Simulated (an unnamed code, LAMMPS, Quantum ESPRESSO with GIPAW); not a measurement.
# Hf2Si11O26: from melt to NMR spectrum, part 2 of 3

LAMMPS, the unnamed code and Quantum ESPRESSO with GIPAW; PBE.

So far: Melt and quench; Relaxing the model.

## 3. Electric field gradients

Nuclei with spin above ½ feel the field gradient, which sets the width and offset of their lines. It is a ground-state property, so one SCF run gives it.

This step: DFT, PBE, plane waves, PAW, scalar-relativistic, field gradients; PAW set soft_1, on the relaxed atoms.

File input.yaml:

```yaml
crystal:
  lattice:
    - [7.76936654, -0.00431232, 0.186381]
    - [-0.00431232, 8.0894569, 0.18453307]
    - [0.186381, 0.18453307, 8.12886922]
  atoms:
    - { symbol: Hf, position: [0.31449208, 0.58815316, 0.33935612] }
    - { symbol: Hf, position: [0.33078786, 0.22358608, 0.83185056] }
[... 31 atom lines left out ...]
    - { symbol: O, position: [0.87470869, 0.63631956, 0.36815841] }
    - { symbol: O, position: [0.18561257, 0.72825059, 0.90010112] }
    - { symbol: O, position: [0.16593364, 0.39966458, 0.86300456] }
    - { symbol: O, position: [0.84360858, 0.89960446, 0.92190535] }
    - { symbol: O, position: [0.10980644, 0.04121607, 0.77771799] }
    - { symbol: O, position: [0.13215568, 0.47433131, 0.49171972] }
  symmetry: { detect: false }
kpoints:
  mp_grid: { grid: [2, 2, 2] }
scf:
  occupations: { method: fixed }
hamiltonian:
  xc: pbe
  pseudopotentials: { kind: paw, frozen_core: stored, paw: { folder: soft_1 } }
output:
  forces: true
  stress: true
  efg: { quadrupole_moments_barn: { Hf: 3.365, O: -0.02558 } }
  write_density: true
  write_potential: true
  elf: true
  volumetric_format: npy
```

The run is started by

```bash
> dft run input.yaml --threads 4 --pin off --max-ram 16384MiB --backend cpu --events-out ev --progress --plain --runs-dir out
```

Log:

```text
[... set-up, SCF cycles and energies left out ...]
--- PAW observables at the nuclei: V_zz in 10²¹ V/m², potentials from the cell's mean, atoms counted from 1 ---
  atom   1  Hf V_zz =   -24.931942   η = 0.8393   by run symmetry: not_imposed   C_q = -2028.5959 MHz
            electrostatic potential = -14175.003099 V   contact ρ = none
  atom   2  Hf V_zz =   +36.371785   η = 0.3881   by run symmetry: not_imposed   C_q = +2959.4026 MHz
            electrostatic potential = -14173.627521 V   contact ρ = none
  atom   3  Si V_zz =    +1.866883   η = 0.6594   by run symmetry: not_imposed
            electrostatic potential = -1355.104774 V   contact ρ = none
  atom   4  Si V_zz =    -2.281456   η = 0.2673   by run symmetry: not_imposed
            electrostatic potential = -1355.556301 V   contact ρ = none
  atom   5  Si V_zz =    -2.745257   η = 0.6206   by run symmetry: not_imposed
            electrostatic potential = -1355.983575 V   contact ρ = none
  atom   6  Si V_zz =    -2.515899   η = 0.6728   by run symmetry: not_imposed
            electrostatic potential = -1355.801222 V   contact ρ = none
  atom   7  Si V_zz =    -2.228272   η = 0.7791   by run symmetry: not_imposed
            electrostatic potential = -1355.817100 V   contact ρ = none
  atom   8  Si V_zz =    -3.136320   η = 0.4028   by run symmetry: not_imposed
            electrostatic potential = -1355.772050 V   contact ρ = none
  atom   9  Si V_zz =    +2.081029   η = 0.7060   by run symmetry: not_imposed
            electrostatic potential = -1355.434363 V   contact ρ = none
  atom  10  Si V_zz =    +2.737946   η = 0.5981   by run symmetry: not_imposed
            electrostatic potential = -1355.057930 V   contact ρ = none
  atom  11  Si V_zz =    -2.139603   η = 0.4073   by run symmetry: not_imposed
            electrostatic potential = -1355.501269 V   contact ρ = none
  atom  12  Si V_zz =    +1.640129   η = 0.7961   by run symmetry: not_imposed
            electrostatic potential = -1355.643340 V   contact ρ = none
  atom  13  Si V_zz =    -2.324097   η = 0.6110   by run symmetry: not_imposed
            electrostatic potential = -1355.794880 V   contact ρ = none
  atom  14  O  V_zz =    +7.903295   η = 0.0972   by run symmetry: not_imposed   C_q = -4.8884 MHz
            electrostatic potential = -621.094511 V   contact ρ = none
  atom  15  O  V_zz =    +6.224292   η = 0.0261   by run symmetry: not_imposed   C_q = -3.8499 MHz
            electrostatic potential = -621.526677 V   contact ρ = none
  atom  16  O  V_zz =   +10.718416   η = 0.4884   by run symmetry: not_imposed   C_q = -6.6296 MHz
            electrostatic potential = -620.026687 V   contact ρ = none
  atom  17  O  V_zz =    +6.683541   η = 0.2261   by run symmetry: not_imposed   C_q = -4.1339 MHz
            electrostatic potential = -621.136514 V   contact ρ = none
  atom  18  O  V_zz =   +10.756950   η = 0.2638   by run symmetry: not_imposed   C_q = -6.6534 MHz
            electrostatic potential = -620.081830 V   contact ρ = none
  atom  19  O  V_zz =    +9.948451   η = 0.1358   by run symmetry: not_imposed   C_q = -6.1533 MHz
            electrostatic potential = -620.467124 V   contact ρ = none
  atom  20  O  V_zz =   +10.660108   η = 0.1838   by run symmetry: not_imposed   C_q = -6.5935 MHz
            electrostatic potential = -620.205744 V   contact ρ = none
  atom  21  O  V_zz =    +9.700477   η = 0.1319   by run symmetry: not_imposed   C_q = -6.0000 MHz
            electrostatic potential = -620.002840 V   contact ρ = none
  atom  22  O  V_zz =   +10.240330   η = 0.4535   by run symmetry: not_imposed   C_q = -6.3339 MHz
            electrostatic potential = -620.317587 V   contact ρ = none
  atom  23  O  V_zz =    +6.900120   η = 0.2921   by run symmetry: not_imposed   C_q = -4.2679 MHz
            electrostatic potential = -620.411968 V   contact ρ = none
  atom  24  O  V_zz =   +11.142990   η = 0.1775   by run symmetry: not_imposed   C_q = -6.8922 MHz
            electrostatic potential = -620.225052 V   contact ρ = none
  atom  25  O  V_zz =   +10.160771   η = 0.2206   by run symmetry: not_imposed   C_q = -6.2847 MHz
[...]
atom  26  O  V_zz =   +12.041924   η = 0.0837   by run symmetry: not_imposed   C_q = -7.4482 MHz
[...]
atom  27  O  V_zz =    -8.349461   η = 0.7004   by run symmetry: not_imposed   C_q = +5.1643 MHz
[...]
atom  28  O  V_zz =    +5.345092   η = 0.2480   by run symmetry: not_imposed   C_q = -3.3061 MHz
[...]
atom  29  O  V_zz =    +9.140949   η = 0.2726   by run symmetry: not_imposed   C_q = -5.6539 MHz
[...]
atom  30  O  V_zz =   +11.432445   η = 0.1326   by run symmetry: not_imposed   C_q = -7.0712 MHz
[...]
atom  31  O  V_zz =    +5.538639   η = 0.3907   by run symmetry: not_imposed   C_q = -3.4258 MHz
[...]
atom  32  O  V_zz =   +11.187434   η = 0.0487   by run symmetry: not_imposed   C_q = -6.9197 MHz
            electrostatic potential = -619.846387 V   contact ρ = none
  atom  33  O  V_zz =    -7.579580   η = 0.9072   by run symmetry: not_imposed   C_q = +4.6881 MHz
            electrostatic potential = -619.783669 V   contact ρ = none
  atom  34  O  V_zz =    +8.440764   η = 0.3514   by run symmetry: not_imposed   C_q = -5.2208 MHz
            electrostatic potential = -620.661781 V   contact ρ = none
  atom  35  O  V_zz =    +9.230552   η = 0.1451   by run symmetry: not_imposed   C_q = -5.7093 MHz
            electrostatic potential = -620.338431 V   contact ρ = none
  atom  36  O  V_zz =    +6.924026   η = 0.2923   by run symmetry: not_imposed   C_q = -4.2827 MHz
            electrostatic potential = -620.376524 V   contact ρ = none
  atom  37  O  V_zz =   +10.378630   η = 0.1621   by run symmetry: not_imposed   C_q = -6.4194 MHz
            electrostatic potential = -620.087991 V   contact ρ = none
  atom  38  O  V_zz =    -7.890190   η = 0.7811   by run symmetry: not_imposed   C_q = +4.8803 MHz
            electrostatic potential = -619.112321 V   contact ρ = none
  atom  39  O  V_zz =    -6.547395   η = 0.8364   by run symmetry: not_imposed   C_q = +4.0497 MHz
            electrostatic potential = -621.295862 V   contact ρ = none
--- Band table (eV; the first three rows and the last of 8) ---
[...]
```

Wall time 25 s (4 threads of Arm Neoverse V2, shared host); peak memory 2 GiB.

The largest coupling is 2959.4 MHz, on Hf2 (Hf[4]).

Electrostatic potential energy in the bc plane at fractional x = 0.313, with atoms of Hf and Si and O within 0.2 Å of it. With pseudopotentials it is smooth inside the atoms' cores, unlike the true potential.

Ten even steps from '0' (-30 eV) to '9' (11 eV), each cell a mean:
```
84246667899999999999999
98642125799999999999999
98510102689999999999999
87501311689999999998999
88510102689999999888889
88741014789999999877558
88875557899999999875115
99887778899999999886104
99998889999999999988658
99999999999999999999999
99999999999998899999999
99999999999877788999999
99999999998643357899999
88999999987410026899999
67889999986213204765787
12479999987303204610154
11158999997510026500031
55048999998754457830240
11158999999987788997861
32478999999999999999986
62259999999999999999998
40018999999999999999999
50017888999999999999999
```
Columns run along b (8.1 Å; values clipped at the 3rd and 97th percentile), rows up along c (8.1 Å). Atoms in or near the plane, at fractional coordinates: Hf at (0.59, 0.34), Hf at (0.22, 0.83), Si at (0.03, 0.23), O at (0.84, 0.28), O at (0.09, 0.03).

Valence density in the bc plane at fractional x = 0.313, with atoms of Hf and Si and O within 0.2 Å of it. It is the smooth field of the valence electrons, not physical close to the nuclei.

Ten steps, logarithmic in the rise over the least value, from '0' (0 e/Å³) to '9' (42 e/Å³), each cell a mean:
```
13432100000000000000000
01223431000000000000000
00147863100000000100000
00158984100000000000000
00147873100000000001110
00013431000000000012222
10001110000000000012443
10000000000000000012443
00000000000001110001232
00000000000001110000110
00000000000001110000000
00000000000001110000000
00000000000123210000000
00000000000257631011000
00000000000379962123210
00100000000379952245421
00100000000146631256531
00000000000012211245421
01100000000000000012211
12210000000000000000001
24431000000000000000001
35542000000000000000001
35542000000000000000001
```
Columns run along b (8.1 Å), rows up along c (8.1 Å). Atoms in or near the plane, at fractional coordinates: Hf at (0.59, 0.34), Hf at (0.22, 0.83), Si at (0.03, 0.23), O at (0.84, 0.28), O at (0.09, 0.03).

## 4. Ground state in pw.x

gipaw.x reads the ground state of pw.x, so the SCF is repeated there with files that carry the core reconstruction and a tight threshold. One k-point at (¼, ¼, ¼) stands for the zone, which converges faster than Γ at the same cost.

A patched development version of Quantum ESPRESSO. The PAW files were made with ld1.x from the pslibrary 1.0.0 recipes, with GIPAW reconstruction switched on.

File scf.in:

```
&control
  calculation = 'scf'
  prefix = 'x'
  outdir = './tmp/'
  pseudo_dir = './'
/
&system
  ibrav = 0
  nat = 39
  ntyp = 3
  ecutwfc = 50
  ecutrho = 330
  nbnd = 112
  nosym = .true.
/
&electrons
  conv_thr = 1.0d-09
  mixing_beta = 0.7
  electron_maxstep = 100
/
ATOMIC_SPECIES
  Hf 178.490 Hf.pbe-spn-kjpaw_psl.1.0.0-gipaw.UPF
  Si 28.085 Si.pbe-n-kjpaw_psl.1.0.0-gipaw.UPF
  O 15.999 O.pbe-n-kjpaw_psl.1.0.0-gipaw.UPF
CELL_PARAMETERS angstrom
  7.76936654 -0.00431232 0.18638100
  -0.00431232 8.08945690 0.18453307
  0.18638100 0.18453307 8.12886922
ATOMIC_POSITIONS crystal
  Hf 0.31449208 0.58815316 0.33935612
  Hf 0.33078786 0.22358608 0.83185056
  Si 0.74119332 0.72818296 0.97026817
  Si 0.68954774 0.33319522 0.70530770
  Si 0.09746419 0.55391583 0.97747010
  Si 0.52182768 0.76346779 0.64407224
  Si 0.58815120 0.26777905 0.36137820
  Si 0.96714337 0.58364004 0.53822633
  Si 0.92004422 0.07904592 0.87618873
  Si 0.17304750 0.84587262 0.73612860
  Si 0.94239303 0.13515922 0.23972867
  Si 0.75537185 0.79424624 0.32468070
  Si 0.31281374 0.03234837 0.23039574
  O 0.29903145 0.83629295 0.27863432
  O 0.16939771 0.52226877 0.15562099
  O 0.65132947 0.74736510 0.15797959
  O 0.50625403 0.43304035 0.28193795
  O 0.79921408 0.25383123 0.32839416
  O 0.87994319 0.94625515 0.26810847
  O 0.65495331 0.84303217 0.49812836
  O 0.94306459 0.18108485 0.03999353
  O 0.14065507 0.13722569 0.29923036
  O 0.33324497 0.08587556 0.03090529
  O 0.88542231 0.58000870 0.97348022
  O 0.48769218 0.10384162 0.30778345
  O 0.60275807 0.71915313 0.82538320
  O 0.55743775 0.26908533 0.56632678
  O 0.42381479 0.61321588 0.56976108
  O 0.81704475 0.17728747 0.73761797
  O 0.81240720 0.49143295 0.65332830
  O 0.55027736 0.34197420 0.86003654
  O 0.03882226 0.75970255 0.61644623
  O 0.37073808 0.90961825 0.67777518
  O 0.87470869 0.63631956 0.36815841
  O 0.18561257 0.72825059 0.90010112
  O 0.16593364 0.39966458 0.86300456
  O 0.84360858 0.89960446 0.92190535
  O 0.10980644 0.04121607 0.77771799
  O 0.13215568 0.47433131 0.49171972
K_POINTS crystal
  1
  0.25 0.25 0.25 1
```

The run is started by

```bash
> mpirun -np 4 pw.x -in scf.in > scf.out
```

Log:

```text
bravais-lattice index     =            0
     lattice parameter (alat)  =      14.6862  a.u.
     unit-cell volume          =    3444.0331 (a.u.)^3
     number of atoms/cell      =           39
     number of atomic types    =            3
     number of electrons       =       224.00
     number of Kohn-Sham states=          112
     kinetic-energy cutoff     =      50.0000  Ry
     charge density cutoff     =     330.0000  Ry
     scf convergence threshold =      1.0E-09
     mixing beta               =       0.7000
     number of iterations used =            8  plain     mixing
     Exchange-correlation= SLA-PW-PBX-PBC
                           (   1   4   3   4   0   0   0)
[...]
Hf               12.00   178.49000     Hf( 1.00)
     Si                4.00    28.08500     Si( 1.00)
     O                 6.00    15.99900     O ( 1.00)

     No symmetry found
[...]
number of k points=     1
[...]
Dense  grid:   348639 G-vectors     FFT dimensions: (  90,  90,  90)

     Smooth grid:   164499 G-vectors     FFT dimensions: (  72,  72,  72)

     Check: negative core charge=   -0.000003

     Initial potential from superposition of free atoms

     starting charge     223.9899, renormalised to     224.0000
     Starting wfcs are  168 randomized atomic wfcs

     Self-consistent Calculation

     iteration #  1     ecut=    50.00 Ry     beta= 0.70
     Davidson diagonalization with overlap
     ethr =  1.00E-02,  avg # of iterations =  2.0

     total energy              =   -2984.79800516 Ry
     estimated scf accuracy    <      13.44545019 Ry

     iteration #  2     ecut=    50.00 Ry     beta= 0.70
     Davidson diagonalization with overlap
     ethr =  6.00E-03,  avg # of iterations =  7.0

     total energy              =   -2992.98137447 Ry
     estimated scf accuracy    <       4.57938705 Ry

     iteration #  3     ecut=    50.00 Ry     beta= 0.70
     Davidson diagonalization with overlap
     ethr =  2.04E-03,  avg # of iterations =  2.0

     total energy              =   -2992.78801328 Ry
     estimated scf accuracy    <       1.40032482 Ry

     iteration #  4     ecut=    50.00 Ry     beta= 0.70
     Davidson diagonalization with overlap
     ethr =  6.25E-04,  avg # of iterations =  5.0

     total energy              =   -2993.74332026 Ry
     estimated scf accuracy    <       0.19406803 Ry

     iteration #  5     ecut=    50.00 Ry     beta= 0.70
     Davidson diagonalization with overlap
     ethr =  8.66E-05,  avg # of iterations =  7.0

     total energy              =   -2993.86000512 Ry
     estimated scf accuracy    <       0.01476008 Ry

     iteration #  6     ecut=    50.00 Ry     beta= 0.70
     Davidson diagonalization with overlap
     ethr =  6.59E-06,  avg # of iterations = 13.0

     total energy              =   -2993.84577308 Ry
     estimated scf accuracy    <       0.17366355 Ry

[...]
total energy              =   -2993.87808069 Ry
[...]
iteration # 23     ecut=    50.00 Ry     beta= 0.70
     Davidson diagonalization with overlap
     ethr =  1.87E-12,  avg # of iterations =  7.0

     total energy              =   -2993.87808069 Ry
     estimated scf accuracy    <          4.5E-09 Ry

     iteration # 24     ecut=    50.00 Ry     beta= 0.70
     Davidson diagonalization with overlap
     ethr =  1.87E-12,  avg # of iterations =  2.0

     total energy              =   -2993.87808069 Ry
     estimated scf accuracy    <          2.1E-09 Ry

     iteration # 25     ecut=    50.00 Ry     beta= 0.70
     Davidson diagonalization with overlap
     ethr =  9.52E-13,  avg # of iterations =  6.0

     End of self-consistent calculation
     [one-electron energies left out]

!    total energy              =   -2993.87808069 Ry
     total all-electron energy =    -70612.225495 Ry
     estimated scf accuracy    <          4.2E-10 Ry

     The total energy is the sum of the following terms:
     one-electron contribution =    -527.40286916 Ry
     hartree contribution      =     387.43658342 Ry
     xc contribution           =    -348.84381962 Ry
     ewald contribution        =    -716.48057959 Ry
     one-center paw contrib.   =   -1788.58739573 Ry

     convergence has been achieved in  25 iterations
[...]
JOB DONE.
```

[end of part 2 of 3]

[Banner, clock, file and message-heading lines were taken out of the pw.x and gipaw.x logs.]

[Logs are printed without paths, hosts, clocks, repeated set-up lines and the standing remarks that a program may print on its own settings, such as how far it seeks lower states.]

[Hosts, paths, dates, database ids (printed as entryN), source tags and the programs' standing remarks are cut or masked in the printed files.]

[Where a shifted k mesh is named, it is that of the shielding runs; field gradients and relaxations by the unnamed code can have run on the unshifted mesh.]

[This study's Quantum ESPRESSO runs used a patched development version (8.0dev).]
